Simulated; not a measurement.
# Te on W(110): change of the work function, part 2 of 5

Aim: the work function of W(110) at several coverages of Te (longbridge site), and the dipole that each adsorbate carries.

Plane-wave DFT, r2SCAN, built-in PAW.

So far, work function, upper face (eV): step 2 (the clean slab) 4.90.

**3. Adsorbate added, k-mesh 6×6×1, coverage 0.25 ML**

System of this step: TeW16 (Te/W(110)). The cell holds 17 atoms: 16 W and 1 Te. Its edges and angles: a = 5.473 Å, b = 5.473 Å, c = 27.381 Å, α = 90.0°, β = 90.0°, γ = 70.5°. Vacuum lies along c.

The clean slab as it ended is repeated in the plane and the adsorbate is set on one face; the cell's size fixes the coverage, and the k-mesh shrinks with it to keep the sampling density about even. Adsorbate and upper layers relax, since the dipole depends on the height.

Contents of input.yaml:

```yaml
crystal:
  lattice:
    - [4.468914857, -3.16, 0.0]
    - [4.468914857, 3.16, 0.0]
    - [0.0, 0.0, 27.3814826464]
  atoms:
    - { symbol: W, position: [0.0, 0.0, 0.3286892867] }
    - { symbol: W, position: [0.25, 0.25, 0.4102939777] }
    - { symbol: W, position: [0.0, 0.0, 0.4925536214] }
    - { symbol: W, position: [0.25, 0.25, 0.5717877185] }
    - { symbol: W, position: [0.0, 0.5, 0.3286892867] }
    - { symbol: W, position: [0.25, 0.75, 0.4102939777] }
    - { symbol: W, position: [0.0, 0.5, 0.4925536214] }
    - { symbol: W, position: [0.25, 0.75, 0.5717877185] }
    - { symbol: W, position: [0.5, 0.0, 0.3286892867] }
    - { symbol: W, position: [0.75, 0.25, 0.4102939777] }
    - { symbol: W, position: [0.5, 0.0, 0.4925536214] }
    - { symbol: W, position: [0.75, 0.25, 0.5717877185] }
    - { symbol: W, position: [0.5, 0.5, 0.3286892867] }
    - { symbol: W, position: [0.75, 0.75, 0.4102939777] }
    - { symbol: W, position: [0.5, 0.5, 0.4925536214] }
    - { symbol: W, position: [0.75, 0.75, 0.5717877185] }
    - { symbol: Te, position: [0.0, 0.0, 0.6713107133] }
kpoints:
  mp_grid: { grid: [6, 6, 1] }
hamiltonian:
  xc: r2scan
scf:
  occupations: { method: fermi_dirac, width: 0.1 }
  convergence: { dr2_threshold: 1.0e-08 }
efield:
  axis: 3
  dipole_correction: true
  ramp_position: 0.97
  ramp_width: 0.06
relax:
  f_tol: 0.02
  max_steps: 60
  constraints: [{ sites: [0, 1, 4, 5, 8, 9, 12, 13] }]
output:
  bader: true
  dos: { projected: true, e_range: [-8, 4] }
  write_potential: true
  write_density: true
  volumetric_format: npy
  elf: true
```

On the command line:

```
> dft run input.yaml --threads 4 --pin off --max-ram 12288MiB --backend cpu --events-out ev --progress --plain --runs-dir out
```

Numbers of over 12 decimals in the logs are rounded to 6 here.

The program printed:

```text
[...]
Crystal: 17 atoms, lattice volume = 773.350 Å³
Basis set: ecut = 500 eV, 19525 PW (Γ), exchange–correlation on 160×160×800 points (64 copies of the dense FFT grid, shifted against one another)
Bands: 144, of which v1, the nominal top of the filled ones, is band 120 counted from 1 (119 counted from 0)
Symmetry: 4 space group operations
[...]
k-points: 13 of 36
[...]
SCF iter   1: F=—  HF=-173340.875186 eV  |F-HF|=—  |Δ(HF+E_count)|=         —  Δρ=9.41e-3  dr2=7.98e0  dr2_τ=8.23e-1  ethr=1.77e-3  p=0.100 e·Å  D=2.33e-2 V/Å  ΔV_dip=-0.64 eV  dr2_dipole=1.82e0  V_vac-E_F(+/−)=4.61/5.25 eV  ⟨swp⟩=9.6  Hψ=9431  notcnv=0
[...]
SCF iter  11: F=-173340.834779 eV  HF=-173340.834779 eV  |F-HF|=6.40e-10  |Δ(HF+E_count)|=   1.36e-8  Δρ=3.51e-7  dr2=2.96e-9  dr2_τ=2.21e-10  ethr=4.17e-12  p=-0.007 e·Å  D=-1.63e-3 V/Å  ΔV_dip=0.04 eV  dr2_dipole=4.72e-10  V_vac-E_F(+/−)=5.02/4.98 eV  ⟨swp⟩=12.6  Hψ=14350  notcnv=0
SCF 1 converged in 11 iterations: F = -173340.834779 eV  dr2 = 2.96e-9
[...]
relax step   1: F+E_penalty+E_count = -173340.83477940 eV  Δ(F+E_penalty+E_count) = +0.000e0 eV  max|allowed force component| = 3.366e0 eV/Å  Δτ_max = 0.0000 Å  (11 SCF iters, accepted)
[...]
SCF iter  10: F=-173341.575734 eV  HF=-173341.575734 eV  |F-HF|=5.82e-9  |Δ(HF+E_count)|=   2.56e-8  Δρ=7.23e-7  dr2=5.79e-9  dr2_τ=6.04e-10  ethr=4.17e-12  p=0.045 e·Å  D=1.05e-2 V/Å  ΔV_dip=-0.29 eV  dr2_dipole=6.27e-11  V_vac-E_F(+/−)=4.70/4.98 eV  ⟨swp⟩=13.4  Hψ=15221  notcnv=0
SCF 2 converged in 10 iterations: F = -173341.575734 eV  dr2 = 5.79e-9
relax step   2: F+E_penalty+E_count = -173341.57573409 eV  Δ(F+E_penalty+E_count) = -7.410e-1 eV  max|allowed force component| = 2.691e0 eV/Å  Δτ_max = 0.1949 Å  (10 SCF iters, accepted)
SCF iter   1: F=—  HF=-173341.589818 eV  |F-HF|=—  |Δ(HF+E_count)|=         —  Δρ=3.27e-3  dr2=2.34e-1  dr2_τ=7.43e-1  ethr=2.69e-3  p=0.045 e·Å  D=1.05e-2 V/Å  ΔV_dip=-0.29 eV  dr2_dipole=5.56e-2  V_vac-E_F(+/−)=4.69/4.97 eV  ⟨swp⟩=4.1  Hψ=3889  notcnv=0
[...]
SCF iter  10: F=-173342.019321 eV  HF=-173342.019321 eV  |F-HF|=4.57e-9  |Δ(HF+E_count)|=   3.24e-8  Δρ=5.72e-7  dr2=4.34e-9  dr2_τ=6.61e-10  ethr=4.17e-12  p=0.082 e·Å  D=1.91e-2 V/Å  ΔV_dip=-0.52 eV  dr2_dipole=2.61e-11  V_vac-E_F(+/−)=4.46/4.99 eV  ⟨swp⟩=13.2  Hψ=14853  notcnv=0
SCF 3 converged in 10 iterations: F = -173342.019321 eV  dr2 = 4.34e-9
relax step   3: F+E_penalty+E_count = -173342.01932110 eV  Δ(F+E_penalty+E_count) = -4.436e-1 eV  max|allowed force component| = 1.236e0 eV/Å  Δτ_max = 0.1978 Å  (10 SCF iters, accepted)
[...]
relax step   4: F+E_penalty+E_count = -173342.14960140 eV  Δ(F+E_penalty+E_count) = -1.303e-1 eV  max|allowed force component| = 3.871e-1 eV/Å  Δτ_max = 0.1949 Å  (10 SCF iters, accepted)
[...]
relax step   5: F+E_penalty+E_count = -173342.16785539 eV  Δ(F+E_penalty+E_count) = -1.825e-2 eV  max|allowed force component| = 8.895e-2 eV/Å  Δτ_max = 0.0384 Å  (10 SCF iters, accepted)
[...]
relax step   6: F+E_penalty+E_count = -173342.16869642 eV  Δ(F+E_penalty+E_count) = -8.410e-4 eV  max|allowed force component| = 2.666e-2 eV/Å  Δτ_max = 0.0085 Å  (8 SCF iters, accepted)
SCF iter   1: F=—  HF=-173342.169359 eV  |F-HF|=—  |Δ(HF+E_count)|=         —  Δρ=1.03e-4  dr2=9.90e-5  dr2_τ=1.46e-3  ethr=2.37e-7  p=0.099 e·Å  D=2.31e-2 V/Å  ΔV_dip=-0.63 eV  dr2_dipole=1.70e-6  V_vac-E_F(+/−)=4.36/5.00 eV  ⟨swp⟩=2.9  Hψ=3436  notcnv=0
[...]
SCF iter   6: F=-173342.168770 eV  HF=-173342.168770 eV  |F-HF|=5.30e-9  |Δ(HF+E_count)|=   1.80e-9  Δρ=6.94e-7  dr2=4.37e-9  dr2_τ=7.14e-10  ethr=4.17e-12  p=0.099 e·Å  D=2.31e-2 V/Å  ΔV_dip=-0.63 eV  dr2_dipole=5.35e-12  V_vac-E_F(+/−)=4.36/5.00 eV  ⟨swp⟩=10.5  Hψ=15682  notcnv=0
SCF 7 converged in 6 iterations: F = -173342.168770 eV  dr2 = 4.37e-9
relax step   7: F+E_penalty+E_count = -173342.16877003 eV  Δ(F+E_penalty+E_count) = -7.361e-5 eV  max|allowed force component| = 2.113e-3 eV/Å  Δτ_max = 0.0022 Å  (6 SCF iters, accepted)
NSCF: frozen V_eff on 13 k-points
[...]
SCF iter   2: F=-173342.168770 eV  HF=-173342.168770 eV  |F-HF|=9.02e-10  |Δ(HF+E_count)|=   5.85e-9  Δρ=4.85e-7  dr2=3.76e-9  dr2_τ=3.81e-10  ethr=1.82e-12  p=0.099 e·Å  D=2.31e-2 V/Å  ΔV_dip=-0.63 eV  dr2_dipole=1.62e-13  V_vac-E_F(+/−)=4.36/5.00 eV  ⟨swp⟩=11.0  Hψ=12567  notcnv=0
SCF 8 converged in 2 iterations: F = -173342.168770 eV  dr2 = 3.76e-9
[...]
SCF converged after 2 iterations
Free energy (F): -173342.168770 eV
[...]
Internal energy: -173341.840411 eV  (E = F + TS)
E sigma→0 (E₀):  -173342.004591 eV
Entropy (-TS):   -0.328359 eV (-19.315 meV/atom)
Fermi energy:    4.867109 eV
Dipole field:    D = 0.023090 V/Å  (p = 0.098683 e·Å, saw-weighted, corrected)
Work function:   Φ+ = 4.3642 eV   Φ− = 4.9965 eV
[...]
--- Forces (eV/Å), atoms counted from 1 ---
  atom   1  W     -0.00000000    -0.00000000     0.42525389
  atom   2  W     -0.06792266     0.00000000    -0.67234388
  atom   3  W      0.00000000    -0.00000000    -0.00210960
  atom   4  W      0.00049016    -0.00000000    -0.00027621
  atom   5  W     -0.00000000    -0.00000000     0.67916148
  atom   6  W      0.00000000     0.03572105    -0.46918435
  atom   7  W     -0.00000000     0.00000000     0.00127431
  atom   8  W     -0.00000000     0.00068624     0.00047220
  atom   9  W     -0.00000000     0.00000000     0.67916148
  atom  10  W      0.00000000    -0.03572105    -0.46918435
  atom  11  W      0.00000000    -0.00000000     0.00127431
  atom  12  W      0.00000000    -0.00068624     0.00047220
  atom  13  W     -0.00000000     0.00000000     0.49850811
  atom  14  W      0.06792266    -0.00000000    -0.67234388
  atom  15  W     -0.00000000    -0.00000000     0.00046446
  atom  16  W     -0.00049016     0.00000000    -0.00027621
  atom  17  Te     0.00000000    -0.00000000    -0.00030928
  max |Σ_I F_I| component: 1.47e-5 eV/Å
--- Band table (eV; the first three rows and the last of 13) ---
  k-point 0: bands = [... 116 lower, 5.2817, 5.3803, 5.5142, 5.5795, 5.7105, 5.8491, 5.9777, 6.0623, ... 20 higher]
  k-point 1: bands = [... 116 lower, 4.8942, 4.9319, 5.0049, 5.0684, 5.6110, 5.9379, 5.9969, 6.2021, ... 20 higher]
  k-point 2: bands = [... 116 lower, 3.9612, 4.3573, 4.6335, 4.9314, 5.0509, 5.2569, 5.5788, 5.7721, ... 20 higher]
  k-point 12: bands = [... 116 lower, 3.9567, 3.9953, 4.1390, 4.1960, 4.2536, 4.3647, 4.3789, 4.8305, ... 20 higher]
--- Relaxed structure (7 steps of the walk, 7 accepted, 0 SCFs on fresh bases) ---
  F+E_penalty+E_count = -173342.16877003 eV   max|allowed force component| = 2.113e-3 eV/Å
  atoms:
    - { symbol: W, position: [0.0, 0.0, 0.328689] }
    - { symbol: W, position: [0.25, 0.25, 0.410294] }
    - { symbol: W, position: [0, 0, 0.492438] }
    - { symbol: W, position: [0.249777, 0.249777, 0.573406] }
    - { symbol: W, position: [-5.551115123125783e-17, 0.5, 0.328689] }
    - { symbol: W, position: [0.250000, 0.75, 0.410294] }
    - { symbol: W, position: [-5.551115123125783e-17, 0.5, 0.493315] }
    - { symbol: W, position: [0.263026, 0.736974, 0.571802] }
    - { symbol: W, position: [0.5, -5.551115123125783e-17, 0.328689] }
    - { symbol: W, position: [0.75, 0.250000, 0.410294] }
    - { symbol: W, position: [0.5, -5.551115123125783e-17, 0.493315] }
    - { symbol: W, position: [0.736974, 0.263026, 0.571802] }
    - { symbol: W, position: [0.5, 0.5, 0.328689] }
    - { symbol: W, position: [0.75, 0.75, 0.410294] }
    - { symbol: W, position: [0.5, 0.5, 0.490821] }
    - { symbol: W, position: [0.750223, 0.750223, 0.573406] }
    - { symbol: Te, position: [3.6392389555577815e-18, 3.639238955557774e-18, 0.649911] }
--- Bader charges: 17 sites ---
  site symbol  charge [e]  shift [e]
     0      W     -0.0655     0.0000
     1      W      0.0581     0.0000
     2      W      0.0578     0.0000
     3      W      0.0904     0.0000
     4      W     -0.0558     0.0000
     5      W      0.0476     0.0000
     6      W      0.0781     0.0000
     7      W      0.0800     0.0001
     8      W     -0.0558     0.0000
     9      W      0.0476     0.0000
    10      W      0.0782     0.0000
    11      W      0.0801     0.0001
    12      W     -0.0596     0.0000
    13      W      0.0581     0.0000
    14      W      0.0064     0.0000
    15      W      0.0904     0.0000
    16     Te     -0.5361     0.0002
  estimated error of the sums over rays = 7.2e-4 e
```

The job ended after 13 min (4 threads of Arm Neoverse V1, shared host; peak memory 5.2 GiB).

The steps of the relaxation:

```csv
step,energy less that of the first step (eV),largest force component (eV/Å)
1,0.0000,3.3658
2,-0.7410,2.6907
3,-1.1845,1.2356
4,-1.3148,0.3871
5,-1.3331,0.0889
6,-1.3339,0.0267
7,-1.3340,0.0021
```

Forces are held to the 4 operations that the run works with; a distortion that breaks them can't arise in this run.

The atoms that moved most (Å):

```csv
atom,dx,dy,dz,length
Te17,0.000,0.000,-0.586,0.586
W12,0.000,0.082,0.000,0.082
W8,0.000,-0.082,0.000,0.082
W15,0.000,0.000,-0.047,0.047
W16,0.002,0.000,0.044,0.044
W4,-0.002,0.000,0.044,0.044
W7,0.000,0.000,0.021,0.021
W11,0.000,0.000,0.021,0.021
```

The relaxed structure:

```cif
data_structure
_symmetry_space_group_name_H-M 'P 1'
_symmetry_Int_Tables_number 1
_cell_length_a 5.4733
_cell_length_b 5.4733
_cell_length_c 27.3815
_cell_angle_alpha 90.000
_cell_angle_beta 90.000
_cell_angle_gamma 70.529
_cell_volume 773.35
loop_
_atom_site_label
_atom_site_type_symbol
_atom_site_fract_x
_atom_site_fract_y
_atom_site_fract_z
_atom_site_occupancy
W1 W 0.00000 0.00000 0.32869 1
W2 W 0.25000 0.25000 0.41029 1
W3 W 0.00000 0.00000 0.49244 1
W4 W 0.24978 0.24978 0.57341 1
W5 W 0.00000 0.50000 0.32869 1
W6 W 0.25000 0.75000 0.41029 1
W7 W 0.00000 0.50000 0.49331 1
W8 W 0.26303 0.73697 0.57180 1
W9 W 0.50000 0.00000 0.32869 1
W10 W 0.75000 0.25000 0.41029 1
W11 W 0.50000 0.00000 0.49331 1
W12 W 0.73697 0.26303 0.57180 1
W13 W 0.50000 0.50000 0.32869 1
W14 W 0.75000 0.75000 0.41029 1
W15 W 0.50000 0.50000 0.49082 1
W16 W 0.75022 0.75022 0.57341 1
Te17 Te 0.00000 0.00000 0.64991 1
```

Numbers from this step:

```yaml
energy_at_zero_smearing: -173342.0046 eV
work_function_upper_face: 4.364 eV
work_function_lower_face: 4.996 eV
dipole_along_the_normal: 0.09868 e·Å
step_between_the_vacuum_levels: -0.6322 eV
```

Running mean over 2.234 Å of the planar mean; the ramp of the sawtooth is left out. Table of electron's electrostatic potential energy less the Fermi level by z:

z (Å), electron's electrostatic potential energy less the Fermi level (eV) and a bar from the least value:
```
        4        5.0 ##############################
        5        5.0 ##############################
        6        4.9 ##############################
        7        3.4 ###########################
        8       -5.6 ############
        9      -12.1 #
       10      -12.4 #
       11      -12.6 
       12      -12.5 
       13      -12.5 
       14      -12.8 
       15      -12.8 
       16      -11.9 ##
       17       -3.5 ################
       18        1.8 #########################
       19        3.2 ###########################
       20        4.2 #############################
       21        4.4 #############################
       22        4.4 #############################
       23        4.4 #############################
       24        4.4 #############################
```

The density of states has structure finer than the step of the table below, so its rows give means over 0.25 eV, whole bins alone (the curve runs from -8 to 1.98 eV). Peaks (eV: height): -3.640: 38.5, -3.400: 35.0, -3.250: 28.5, -3.160: 28.7, -3.070: 31.8, -2.920: 28.3, -1.590: 27.6.

The density of states by energy, zero at the Fermi level; means over each step:

```csv
energy (eV),density of states (states/eV a cell)
-7.75,2.07
-7.50,2.06
-7.25,2.48
-7.00,1.65
-6.75,3.02
-6.50,4.36
-6.25,8.00
-6.00,9.97
-5.75,8.74
-5.50,11.9
-5.25,12.0
-5.00,15.7
-4.75,17.7
-4.50,12.9
-4.25,11.8
-4.00,9.61
-3.75,11.8
-3.50,23.4
-3.25,24.6
-3.00,23.8
-2.75,21.3
-2.50,20.1
-2.25,19.5
-2.00,22.1
-1.75,19.3
-1.50,18.5
-1.25,14.2
-1.00,12.4
-0.75,8.65
-0.50,10.4
-0.25,9.09
0.00,10.2
0.25,10.6
0.50,10.2
0.75,12.9
1.00,15.9
1.25,15.3
1.50,17.3
1.75,18.8
```

Projected DOS per atom over height of the atomic layer and energy from the Fermi level. Layers: W4 W4 W4 W4 Te from below.

Ten even steps from '0' (0.05 states/eV) to '9' (1.83 states/eV), each cell a mean:
```
55551
54551
53351
42231
41130
41130
61141
73362
84563
66664
66665
68869
24557
23334
45433
25543
24432
13421
01110
00000
00000
00000
```
Columns: height of the atomic layer (Å) from 9 to 17.8; rows upwards: energy from the Fermi level (eV) from -7.96 to 1.95.

ELF in the ca plane at fractional y = 0.000, with atoms of W and Te within 0.2 Å of it. It is the smooth field of the valence electrons, not physical close to the nuclei.

Values, 8 rows by 16 columns, each cell a mean:
```
0.58 0.39 0.38 0.39 0.49 0.48 0.39 0.36 0.40 0.22 0.73 0.45 0.04 0.00 0.00 0.00
0.38 0.40 0.37 0.44 0.35 0.34 0.42 0.37 0.55 0.60 0.69 0.27 0.02 0.00 0.00 0.00
0.44 0.37 0.37 0.42 0.35 0.35 0.39 0.38 0.36 0.36 0.26 0.06 0.00 0.00 0.00 0.00
0.48 0.42 0.41 0.39 0.49 0.48 0.38 0.42 0.30 0.05 0.01 0.00 0.00 0.00 0.00 0.00
0.58 0.39 0.38 0.39 0.48 0.49 0.37 0.40 0.30 0.09 0.04 0.01 0.00 0.00 0.00 0.00
0.38 0.40 0.38 0.44 0.35 0.34 0.41 0.39 0.43 0.50 0.41 0.11 0.01 0.00 0.00 0.00
0.44 0.37 0.37 0.42 0.36 0.35 0.42 0.36 0.54 0.53 0.73 0.34 0.03 0.00 0.00 0.00
0.48 0.42 0.41 0.39 0.49 0.48 0.39 0.37 0.34 0.15 0.72 0.48 0.04 0.00 0.00 0.00
```
Columns run along c (16.0 Å, from fractional 0.32 to 0.90 of the cell), rows up along a (5.5 Å). Atoms in or near the plane, at fractional coordinates: W at (0.33, 0.00), W at (0.49, 0.00), W at (0.33, 0.50), W at (0.49, 0.50), Te at (0.65, 0.00).

Electrostatic potential energy in the ca plane at fractional y = 0.000, with atoms of W and Te within 0.2 Å of it. With pseudopotentials it is smooth inside the atoms' cores, unlike the true potential.

Ten even steps from '0' (-59 eV) to '9' (9 eV), each cell a mean:
```
00048999998510037999998699977999999999999999
32468998998742358999998778768999999999999999
77789988899877789998899877789999999999999999
88899988899988899998899999999999999999999999
76789988899876789998899999999999999999999999
32368998999742358999999999999999999999999999
00048999998510027999999999999999999999999999
00048999998400026999999999999999999999999999
10258999998620147999999999999999999999999999
55689988899865578998899999999999999999999999
88899988899988889998899999999999999999999999
88899988899988889998899988899999999999999999
54679998899864578999998767679999999999999999
10258999998620147999998689968999999999999999
00038999998400027999997799987999999999999999
```
Columns run along c (16.0 Å, from fractional 0.32 to 0.90 of the cell; values clipped at the 3rd and 97th percentile), rows up along a (5.5 Å). Atoms in or near the plane, at fractional coordinates: W at (0.33, 0.00), W at (0.49, 0.00), W at (0.33, 0.50), W at (0.49, 0.50), Te at (0.65, 0.00).

Valence density in the ca plane at fractional y = 0.000, with atoms of W and Te within 0.2 Å of it. It is the smooth field of the valence electrons, not physical close to the nuclei.

Ten steps, logarithmic in the rise over the least value, from '0' (0 e/Å³) to '9' (15 e/Å³), each cell a mean:
```
77753222222577763222223589853100000000000000
66532222222356642222222356532100000000000000
34322222222234322222222233321000000000000000
22222222222222222222221111110000000000000000
34322222222234322222221110000000000000000000
66532222222356642222211000000000000000000000
77753222222477763222211000000000000000000000
77753222222577763222211000000000000000000000
77642222222467753222211000000000000000000000
45432222222245532222221100000000000000000000
33222222222223322222221111100000000000000000
33222222222223322222222222211000000000000000
55432222222245532222222344431000000000000000
77642222222467753222222478742100000000000000
77753222222577763222123589963100000000000000
```
Columns run along c (16.0 Å, from fractional 0.32 to 0.90 of the cell), rows up along a (5.5 Å). Atoms in or near the plane, at fractional coordinates: W at (0.33, 0.00), W at (0.49, 0.00), W at (0.33, 0.50), W at (0.49, 0.50), Te at (0.65, 0.00).

The relaxation took 7 steps and lowered the energy by 1.3 eV; the largest force on the free atoms ends at 0.0021 eV/Å.

By hand: a sheet of dipoles makes a step −p/(ε₀A) in the electron's potential. With e/ε₀ = 180.95 V·Å, p = 0.09868 e·Å and A = 28.24 Å², that is −180.95 × (0.09868) / 28.24 = -0.632 eV, and the two vacuum levels of the run differ by -0.632 eV.

The covered face has 4.36 eV, -0.54 eV against the clean one; the bare back face has moved by +0.01 eV, a measure of how thin the slab is.

[end of part 2 of 5]

[Logs are printed without paths, hosts, clocks, repeated set-up lines and the standing remarks that a program may print on its own settings, such as how far it seeks lower states.]

[Hosts, paths, dates, database ids (printed as entryN), source tags and the programs' standing remarks are cut or masked in the printed files.]

[Maps of the electrostatic potential energy from the program leave out the sawtooth potential of an applied field or a dipole correction, so their vacuum need not be flat; planar profiles and work functions include it.]
